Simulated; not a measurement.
# Stack of 1T-TaS2 under Zr2COS MXene, unshifted in a perpendicular field

What dipole does a perpendicular field induce in the stack of 1T-TaS2 under Zr2COS MXene, unshifted? A positive field points along +c.

Main program and level: unnamed code; plane-wave DFT, PBE-D3(BJ), built-in PAW, in the first sound run; inputs show where later runs differ.

### 1. The starting structure

The cell holds 8 atoms: 3 S, 1 Ta, 2 Zr, 1 C and 1 O. Cell: a = 3.314 Å, b = 3.314 Å, c = 55.175 Å, α = 90.0°, β = 90.0°, γ = 120.0°. Regions: layer 1: 1T-TaS2, 3 atoms (2 S and 1 Ta); layer 2: Zr2COS MXene, 5 atoms (1 S, 2 Zr, 1 C and 1 O). Vacuum lies along c.

### 2. Relaxation

The starting cell is a guess, so the in-plane lattice and the atoms are relaxed first, with the slab cut off from its images along the normal.

Input file input.yaml:

```yaml
crystal:
  lattice:
    - [3.3145, 0.0, 0.0]
    - [-1.65725, 2.8704412008, 0.0]
    - [0.0, 0.0, 55.1745829093]
  atoms:
    - { symbol: S, position: [0.6666666667, 0.3333333333, 0.3905783943] }
    - { symbol: Ta, position: [0.0, 0.0, 0.4221867913], spin: 1.0 }
    - { symbol: S, position: [0.3333333333, 0.6666666667, 0.4537951884] }
    - { symbol: S, position: [0.3333333333, 0.6666666667, 0.5081680507] }
    - { symbol: Zr, position: [0.6666666667, 0.3333333333, 0.5410164638] }
    - { symbol: C, position: [0.0, 0.0, 0.56453729] }
    - { symbol: Zr, position: [0.3333333333, 0.6666666667, 0.5880581162] }
    - { symbol: O, position: [0.6666666667, 0.3333333333, 0.6094216057] }
  periodic: [true, true, false]
magnetization:
  spin_polarized: true
kpoints:
  mp_grid: { grid: [12, 12, 1] }
hamiltonian:
  xc: pbe
  dispersion: d3bj
scf:
  occupations: { method: fermi_dirac, width: 0.05 }
  convergence: { dr2_threshold: 1.0e-09 }
relax:
  f_tol: 0.004
  max_steps: 90
  cell: {}
output:
  write_potential: true
  write_density: true
  volumetric_format: npy
```

The run is started by

```sh
> dft run input.yaml --threads 4 --pin off --max-ram 6144MiB --backend cpu --events-out ev --progress --plain --runs-dir out
```

Numbers of over 12 decimals in the logs are rounded to 6 here.

The log of the run:

```text
Warning: relax.cell: scf.convergence.dr2_threshold = 1e-9 eV is looser than the 1.64174224647e-10 eV advised for a relaxation that steers and ends on the stress (1e-10 eV for each atom of the cell: 8, times the square of relax.cell.stress_2d_tol = 0.05 N/m over 22.1 Å (the atoms' height at the walk's start and 5 Å past either face), 2.265e-2 GPa, over a crystal's default 0.05). What an SCF threshold leaves in a stress goes as its square root, and in the free energy as the threshold itself, and one threshold admits the most on a small cell: [figures from the program's tests cut] Set scf.convergence.dr2_threshold to 1.64174224647e-10 eV or tighter. [rest of the remark cut]
Engine: dft, x86_64-unknown-linux-gnu
Pseudopotentials: kind: paw
Pseudopotential: S, paw, valence charge 6, recommended cutoff 420 eV (normal), S.paw
Pseudopotential: Ta, paw, valence charge 13, recommended cutoff 420 eV (normal), Ta.paw
Pseudopotential: Zr, paw, valence charge 12, recommended cutoff 420 eV (normal), Zr.paw
Pseudopotential: C, paw, valence charge 4, recommended cutoff 420 eV (normal), C.paw
Pseudopotential: O, paw, valence charge 6, recommended cutoff 420 eV (normal), O.paw
Functional definition: PBE
  parameter kappa = 0.804
  parameter beta = 0.066725
  exchange = pbe_x(kappa = kappa, mu = beta*pi^2/3)
  correlation = pbe_c(beta = beta)
Crystal: 8 atoms, lattice volume = 524.935 Å³
Basis set: ecut = 420 eV, 10397 PW (Γ), exchange–correlation on 48×48×750 points (8 copies of the dense FFT grid, shifted against one another)
Bands: 41, of which v1, the nominal top of the filled ones, is band 33 counted from 1 (32 counted from 0)
Symmetry: 6 space group operations
Space group: P3m1 (ITA 156), of the structure as read, at distance tolerance 8.1e-5 Å
Magnetic group: BNS 156.49 (UNI 1279), of the structure as read, at distance tolerance 8.1e-5 Å
k-points: 19 of 144 (time reversal used)
Non-local potential: S, projectors of the file, l = 0: 2, l = 1: 2, l = 2: 2
Non-local potential: Ta, projectors of the file, l = 0: 3, l = 1: 2, l = 2: 2, l = 3: 1
Non-local potential: Zr, projectors of the file, l = 0: 3, l = 1: 2, l = 2: 2, l = 3: 2
Non-local potential: C, projectors of the file, l = 0: 2, l = 1: 2, l = 2: 1
Non-local potential: O, projectors of the file, l = 0: 2, l = 1: 2, l = 2: 1
PAW form: soft (Blöchl's): semilocal exchange-correlation on the pseudo side does not see the compensation charge
PAW one-centre angular grid: S, 110 points (default); XC on 64 Gauss nodes
PAW one-centre angular grid: Ta, 590 points (default); XC on 64 Gauss nodes
PAW one-centre angular grid: Zr, 590 points (default); XC on 64 Gauss nodes
PAW one-centre angular grid: C, 110 points (default); XC on 64 Gauss nodes
PAW one-centre angular grid: O, 110 points (default); XC on 64 Gauss nodes
Initial density: superposition of atomic densities (neutral atoms: chi_scale 0, normalization atom)
Starting moments: Σ|m| = 1 μB on 1 of 8 sites
Initial wavefunctions: pseudopotential atomic-orbital guess
Functional: x = pbe(κ = 0.804, μ = 0.219515), c = pbe(β = 0.066725)
SCF iter   1: F=—  HF=-21840.871898 eV  |F-HF|=—  |Δ(HF+E_count)|=         —  Δρ=2.81e-2 (↑2.81e-2 ↓2.59e-2)  dr2=1.26e2  dr2_m=8.13e-2  M=0.199 μB ∫|m|=0.444 μB  β_m=0.30  ethr=3.10e-3  ⟨swp⟩=12.4  Hψ=10857  notcnv=0  defer=5
Mixer restart at iter 1: flushing history
preconditioner: auto → LDOS  [metal: Δε(μ)=0.021 eV  Ē_g=8.011 eV  σ=0.050 eV  W_gap=0.10  n_scr=32 (ndim 8)  ℏωp=10.1 eV  f_vac=0.716  D(μ)=3.41/eV (n_scr^D=18)]
spin=Collinear: LDOS preconditioning applied to the charge; magnetization (m = ρ↑ − ρ↓) channel mixes plain (no charge-response kernel on spin).
SCF iter   2: F=—  HF=-21836.424925 eV  |F-HF|=—  |Δ(HF+E_count)|=    4.45e0  Δρ=1.44e-2 (↑1.44e-2 ↓1.26e-2)  dr2=5.92e1  dr2_m=4.17e-2  M=0.152 μB ∫|m|=0.439 μB  β_m=0.45  ethr=3.10e-3  ⟨swp⟩=4.3  Hψ=3552  notcnv=0  defer=85
SCF iter   3: F=—  HF=-21834.738611 eV  |F-HF|=—  |Δ(HF+E_count)|=    1.69e0  Δρ=4.36e-3 (↑4.30e-3 ↓4.36e-3)  dr2=2.54e0  dr2_m=4.84e-3  M=0.122 μB ∫|m|=0.300 μB  β_m=0.54  ethr=3.10e-3  ⟨swp⟩=4.5  Hψ=4035  notcnv=0  defer=75
SCF iter   4: F=—  HF=-21834.703514 eV  |F-HF|=—  |Δ(HF+E_count)|=   3.51e-2  Δρ=1.01e-3 (↑1.01e-3 ↓9.11e-4)  dr2=2.23e-1  dr2_m=1.69e-3  M=0.090 μB ∫|m|=0.209 μB  β_m=0.58  ethr=3.10e-3  ⟨swp⟩=2.9  Hψ=2177  notcnv=0  defer=61
SCF iter   5: F=—  HF=-21834.715689 eV  |F-HF|=—  |Δ(HF+E_count)|=         —  Δρ=8.26e-4 (↑8.26e-4 ↓7.58e-4)  dr2=1.78e-2  dr2_m=1.56e-3  M=0.036 μB ∫|m|=0.095 μB  β_m=0.58  ethr=3.43e-4  ⟨swp⟩=3.4  Hψ=2849  notcnv=0  defer=63
SCF iter   6: F=—  HF=-21834.716135 eV  |F-HF|=—  |Δ(HF+E_count)|=   4.45e-4  Δρ=4.61e-4 (↑4.16e-4 ↓4.61e-4)  dr2=2.75e-3  dr2_m=5.41e-4  M=0.025 μB ∫|m|=0.061 μB  β_m=0.64  ethr=2.74e-5  ⟨swp⟩=3.3  Hψ=3170  notcnv=0  defer=63
SCF iter   7: F=—  HF=-21834.716530 eV  |F-HF|=—  |Δ(HF+E_count)|=   3.95e-4  Δρ=2.85e-4 (↑2.62e-4 ↓2.85e-4)  dr2=1.32e-3  dr2_m=1.56e-4  M=0.014 μB ∫|m|=0.034 μB  β_m=0.56  ethr=4.22e-6  ⟨swp⟩=2.9  Hψ=3118  notcnv=0  defer=63
SCF iter   8: F=—  HF=-21834.716538 eV  |F-HF|=—  |Δ(HF+E_count)|=   8.31e-6  Δρ=9.20e-5 (↑8.42e-5 ↓9.20e-5)  dr2=2.81e-4  dr2_m=2.86e-5  M=0.007 μB ∫|m|=0.016 μB  β_m=0.63  ethr=2.03e-6  ⟨swp⟩=2.7  Hψ=2828  notcnv=0  defer=63
SCF iter   9: F=—  HF=-21834.716580 eV  |F-HF|=—  |Δ(HF+E_count)|=   4.16e-5  Δρ=4.80e-5 (↑4.80e-5 ↓4.46e-5)  dr2=3.18e-5  dr2_m=7.62e-6  M=0.004 μB ∫|m|=0.008 μB  β_m=0.66  ethr=4.33e-7  ⟨swp⟩=3.3  Hψ=3224  notcnv=0  defer=63
SCF iter  10: F=—  HF=-21834.716590 eV  |F-HF|=—  |Δ(HF+E_count)|=   1.05e-5  Δρ=1.75e-5 (↑1.75e-5 ↓1.41e-5)  dr2=8.02e-6  dr2_m=6.69e-7  M=0.001 μB ∫|m|=0.002 μB  β_m=0.66  ethr=4.89e-8  ⟨swp⟩=3.2  Hψ=3481  notcnv=0  defer=63
SCF iter  11: F=—  HF=-21834.716592 eV  |F-HF|=—  |Δ(HF+E_count)|=   1.76e-6  Δρ=6.93e-6 (↑6.93e-6 ↓5.55e-6)  dr2=3.31e-6  dr2_m=5.63e-8  M=0.000 μB ∫|m|=0.001 μB  β_m=0.58  ethr=1.23e-8  ⟨swp⟩=3.2  Hψ=3127  notcnv=0  defer=63
SCF iter  12: F=—  HF=-21834.716592 eV  |F-HF|=—  |Δ(HF+E_count)|=   2.17e-7  Δρ=2.37e-6 (↑2.37e-6 ↓1.76e-6)  dr2=8.61e-8  dr2_m=9.88e-9  M=0.000 μB ∫|m|=0.000 μB  β_m=0.66  ethr=5.10e-9  ⟨swp⟩=2.8  Hψ=2599  notcnv=0  defer=63
SCF iter  13: F=—  HF=-21834.716592 eV  |F-HF|=—  |Δ(HF+E_count)|=   1.14e-7  Δρ=1.04e-6 (↑1.04e-6 ↓8.61e-7)  dr2=1.13e-8  dr2_m=3.12e-9  M=0.000 μB ∫|m|=0.000 μB  β_m=0.77  ethr=1.32e-10  ⟨swp⟩=3.5  Hψ=3648  notcnv=0  defer=63
[...]
relax step  10: F+E_penalty+E_count = -21835.92975898 eV  Δ(F+E_penalty+E_count) = -3.047e-3 eV  max|allowed force component| = 8.771e-4 eV/Å  Δτ_max = 0.0000 Å  P = +0.064 N/m  Ω = 536.864 Å³  fix = [c, alpha, beta]  reactions: c +0.000 N/m  stress off target by 6.37e-2 N/m on what of the cell is left free  SCF on the basis re-selected at this cell (its energy is not comparable with the rows above)  (6 SCF iters)
relax step  11: F+E_penalty+E_count = -21835.92972907 eV  Δ(F+E_penalty+E_count) = +2.992e-5 eV  max|allowed force component| = 7.364e-4 eV/Å  Δτ_max = 0.0005 Å  P = +0.005 N/m  Ω = 537.028 Å³  energy of the carried Pulay correction = -3.624e-5 eV  fix = [c, alpha, beta]  reactions: c +0.000 N/m  (6 SCF iters, accepted)
iter 1 solved again at ethr=7.95e-8 eV; its pass at ethr=3.10e-3 eV (dr2=5.17e-5 eV) is discarded
SCF iter   1: F=—  HF=-21835.929974 eV  |F-HF|=—  |Δ(HF+E_count)|=         —  Δρ=2.51e-6 (↑2.51e-6 ↓2.51e-6)  dr2=7.81e-9  dr2_m=3.50e-11  M=-0.000 μB ∫|m|=0.000 μB  β_m=0.65  ethr=7.95e-8  ⟨swp⟩=6.5  Hψ=18514  notcnv=0
eigensolver tolerance schedule: the retry pair's looser diagonalisation over-reported the residual by 6621.67 of it (diagonalisation noise at 0.20 of the residual, at the tolerance the schedule requests for it); recorded, not acted on — ethr = c·dr2/N_el stays at c = 1.0e-1
preconditioner: auto → LDOS  [metal: Δε(μ)=0.049 eV  Ē_g=8.325 eV  σ=0.050 eV  W_gap=0.24  n_scr=30 (ndim 8)  ℏωp=10.3 eV  f_vac=0.731  D(μ)=2.17/eV (n_scr^D=14)]
spin=Collinear: LDOS preconditioning applied to the charge; magnetization (m = ρ↑ − ρ↓) channel mixes plain (no charge-response kernel on spin).
SCF iter   2: F=—  HF=-21835.929742 eV  |F-HF|=—  |Δ(HF+E_count)|=   2.32e-4  Δρ=9.09e-7 (↑9.09e-7 ↓9.06e-7)  dr2=5.54e-9  dr2_m=1.22e-11  M=-0.000 μB ∫|m|=0.000 μB  β_m=0.42  ethr=1.20e-11  ⟨swp⟩=6.2  Hψ=6549  notcnv=0
SCF iter   3: F=—  HF=-21835.929745 eV  |F-HF|=—  |Δ(HF+E_count)|=   2.32e-6  Δρ=8.04e-7 (↑8.04e-7 ↓8.03e-7)  dr2=1.16e-9  dr2_m=9.77e-12  M=-0.000 μB ∫|m|=0.000 μB  β_m=0.71  ethr=8.52e-12  ⟨swp⟩=2.1  Hψ=2155  notcnv=0
SCF iter   4: F=-21835.929762 eV  HF=-21835.929761 eV  |F-HF|=1.03e-6  |Δ(HF+E_count)|=   1.62e-5  Δρ=1.13e-7 (↑1.13e-7 ↓1.13e-7)  dr2=1.57e-10  dr2_m=1.05e-12  M=-0.000 μB ∫|m|=0.000 μB  ethr=1.54e-12  ⟨swp⟩=16.0  Hψ=14875  notcnv=0
the starting moments were not kept: the SCF closed with an absolute magnetisation of 3.3e-6 μB, where they sum to 1 μB in size (1 site). That is at most 0.1 of that sum. Measured as dr2_m measures the in/out step, that magnetisation stands 1.2e-12 eV from none, at or under the dr2_threshold of 1.0e-9 eV: it is no larger than a step whose dr2_m would equal this threshold.
SCF 12 converged in 4 iterations: F = -21835.929762 eV  dr2 = 1.57e-10
relax step  12: F+E_penalty+E_count = -21835.92976188 eV  Δ(F+E_penalty+E_count) = -3.281e-5 eV  max|allowed force component| = 7.425e-4 eV/Å  Δτ_max = 0.0000 Å  P = +0.006 N/m  Ω = 537.028 Å³  fix = [c, alpha, beta]  reactions: c +0.000 N/m  stress off target by 5.54e-3 N/m on what of the cell is left free  SCF on the basis re-selected at this cell (its energy is not comparable with the rows above)  (4 SCF iters)
basis re-selected at this cell: Δ(F+E_penalty+E_count) = -3.281e-5 eV, ΔP = +0.000 N/m vs the last step (what re-selecting the basis moved, of the pressure what is left beyond the Pulay correction that the steps carried, after the strain that the cell walked since its last selection, with what the two solves' SCF thresholds leave and, on support functions, any second-order correction that the steps lacked; it is no m [...]
WARN: The input density's exchange-correlation potential varies sharply where the density is thin. Do not read a vacuum level from v_tot or v_xc, or from such a field of the output density. On a cell that repeats whose density bears no net charge and no dipole along the vacuum's axis use v_es (v_loc + v_h of the components); under efield.dipole_correction with no amplitude use v_es + v_field, which holds any external [...]
SCF converged after 4 iterations
Magnetization: -0.0000 μB (32.5000 up, 32.5000 down)
Absolute magnetization: 0.0000 μB (∫|ρ↑−ρ↓|, with the PAW one-centre terms)
Spin contamination: 0.0000 ħ² per cell (⟨S²⟩ above its minimum at these occupations)
Per-site moments (μB) at R_I (Å): [(2.7515190822593043e-7, 1.021145), (-1.407060890553078e-6, 1.016752), (2.1114440334704264e-7, 1.016752), (3.415580379009649e-9, 1.038759), (-7.334998301611056e-9, 0.967319), (9.142204777819044e-9, 0.967319), (-4.489240318492757e-9, 0.880110), (-7.610974572020055e-9, 0.880110)]
Free energy (F): -21835.929762 eV
Harris-Foulkes:  -21835.929761 eV  (|F-HF|=1.03e-6)
Internal energy: -21835.912126 eV  (E = F + TS)
E sigma→0 (E₀):  -21835.920944 eV
Entropy (-TS):   -0.017635 eV (-2.204 meV/atom)
Fermi energy:    -4.903509 eV
--- Per-component energies (eV) ---
  E_band       = -1428.660838
  E_kinetic    = 1620.077290
  E_local      = -363534.912155  (includes V_loc(G=0)·N_el)
  E_nonlocal   = 328.805155
  E_hartree    = 180746.166372
  E_xc         = -959.012320
  E_vxc        = -1007.144633  (∫ρ·V_xc dr)
  E_paw        = -16360.434368  (= ΣΔE_a)
  E_vpaw       = -327.823691  (= ΣTr[D̂ρ^β])
  E_aug_tail   = 0.002624  (compensation charges beyond the density's cutoff)
  E_ewald      = 176325.843221
  E_disp       = -2.447946  (pairwise vdW)
  E_smearing   = -0.017635  (= −TS)
  E_closure    = -0.000000  (closes the sum)
  Σ components = -21835.929762   (vs F -21835.929762, Δ=0.00e0)
--- Forces (eV/Å), atoms counted from 1 ---
  atom   1  S     -0.00000000     0.00000000    -0.00013510
  atom   2  Ta     0.00000000     0.00000000    -0.00017294
  atom   3  S      0.00000000    -0.00000000     0.00037666
  atom   4  S     -0.00000000    -0.00000000    -0.00000305
  atom   5  Zr     0.00000000     0.00000000    -0.00012311
  atom   6  C     -0.00000000     0.00000000    -0.00028050
  atom   7  Zr     0.00000000     0.00000000    -0.00040411
  atom   8  O      0.00000000     0.00000000     0.00074254
  max |Σ_I F_I| component: 4.02e-7 eV/Å
--- 2D stress c σ (N/m, compression-positive) ---
        0.005540       0.000000      -0.000000
        0.000000       0.005540       0.000000
       -0.000000       0.000000       0.000000
  P = ½ c Tr σ = 0.0055 N/m
--- Band table (eV; the first three rows and the last of 38) ---
  k-point 0 ↑: bands = [... 29 lower, -5.6584, -4.8058, -4.8058, -4.7774, -4.7774, -4.4274, -3.6308, -3.6308, ... 4 higher]
  k-point 1 ↑: bands = [... 29 lower, -5.8986, -5.4016, -5.1072, -4.7309, -4.3631, -4.1578, -3.6989, -3.2901, ... 4 higher]
  k-point 2 ↑: bands = [... 29 lower, -6.5981, -5.7273, -5.5533, -4.9881, -4.1448, -3.7571, -3.6244, -2.8383, ... 4 higher]
  k-point 18 ↓: bands = [... 29 lower, -7.4757, -7.1223, -7.1094, -3.5015, -3.2871, -3.2739, -3.0272, -2.5045, ... 4 higher]
  the weakly bound empty levels are not read free of the cell's end (no_gap_told)
--- Relaxed structure (10 steps of the walk, 9 accepted, 2 SCFs on fresh bases) ---
  F+E_penalty+E_count = -21835.92976188 eV   max|allowed force component| = 7.425e-4 eV/Å   (the final SCF, on the basis selected at the relaxed cell)
  cell:  # Å, volume = 537.0276 Å³
    - [3.352459, 0, 0]
    - [-1.676229, 2.903315, 0]
    - [0, 0, 55.1745829093]
  atoms:
    - { symbol: S, position: [0.666667, 0.333333, 0.396185] }
    - { symbol: Ta, position: [1.2132846720929695e-18, 0, 0.424156] }
    - { symbol: S, position: [0.333333, 0.666667, 0.451817] }
    - { symbol: S, position: [0.333333, 0.666667, 0.509961] }
    - { symbol: Zr, position: [0.666667, 0.333333, 0.539158] }
    - { symbol: C, position: [-8.529791838195158e-19, 0, 0.563153] }
    - { symbol: Zr, position: [0.333333, 0.666667, 0.588531] }
    - { symbol: O, position: [0.666667, 0.333333, 0.604802] }
```

Run time: 2.6 min. Hardware: 4 threads of Intel Xeon 6975P-C (Granite Rapids), shared host; peak memory 1.5 GiB; 10 min of CPU time.

The steps of the relaxation:

```
step  energy less that of the first step (eV)  largest force component (eV/Å)  volume (Å³)
   1                                   0.0000                          4.4600       524.94
   2                                  -1.0987                          1.4509       524.99
   3                                  -1.0924                          0.8585       551.79
   4                                  -1.2072                          0.1177       536.47
   5                                  -1.2093                          0.0453       537.30
   6                                  -1.2100                          0.0208       536.62
   7                                  -1.2101                          0.0094       536.81
   8                                  -1.2101                          0.0059       536.84
   9                                  -1.2101                          0.0002       536.86
 10*                                  -1.2132                          0.0009       536.86
  11                                  -1.2131                          0.0007       537.03
 12*                                  -1.2132                          0.0007       537.03
```

Relaxation steps marked * repeat the geometry before them on a plane-wave basis chosen anew for their cell, so energy and pressure can jump there. Relaxation step 3 was tried and not accepted.

The run keeps the 6 symmetry operations that it works with, so distortions that break them were not tested.

```
cell as run  before  after  change
      a (Å)   3.314  3.352  +1.1 %
      b (Å)   3.314  3.352  +1.1 %
```

The atoms that moved most (Å, along periodic axes as changes of fractional coordinates times the final cell, across vacuum about the mean position):

```
atom     dx     dy      dz  length
  S1  0.000  0.000   0.309   0.309
  O8  0.000  0.000  -0.255   0.255
  S3  0.000  0.000  -0.109   0.109
 Ta2  0.000  0.000   0.109   0.109
 Zr5  0.000  0.000  -0.103   0.103
  S4  0.000  0.000   0.099   0.099
  C6  0.000  0.000  -0.076   0.076
 Zr7  0.000  0.000   0.026   0.026
```

The relaxed structure:

```cif
data_structure
_symmetry_space_group_name_H-M 'P 1'
_symmetry_Int_Tables_number 1
_cell_length_a 3.3525
_cell_length_b 3.3525
_cell_length_c 55.1746
_cell_angle_alpha 90.000
_cell_angle_beta 90.000
_cell_angle_gamma 120.000
_cell_volume 537.03
loop_
_atom_site_label
_atom_site_type_symbol
_atom_site_fract_x
_atom_site_fract_y
_atom_site_fract_z
_atom_site_occupancy
S1 S 0.66667 0.33333 0.39618 1
Ta2 Ta 0.00000 0.00000 0.42416 1
S3 S 0.33333 0.66667 0.45182 1
S4 S 0.33333 0.66667 0.50996 1
Zr5 Zr 0.66667 0.33333 0.53916 1
C6 C 0.00000 0.00000 0.56315 1
Zr7 Zr 0.33333 0.66667 0.58853 1
O8 O 0.66667 0.33333 0.60480 1
```

This step gave:

```
energy at zero smearing : -21835.9209 eV
```

The lattice constant a goes from 3.314 to 3.352 Å.

(Part 1 of 3 ends here.)

[Logs are printed without paths, hosts, clocks, repeated set-up lines and the standing remarks that a program may print on its own settings, such as how far it seeks lower states.]

[Hosts, paths, dates, database ids (printed as entryN), source tags and the programs' standing remarks are cut or masked in the printed files.]

[Maps of the electrostatic potential energy from the program leave out the sawtooth potential of an applied field or a dipole correction, so their vacuum need not be flat; planar profiles and work functions include it.]
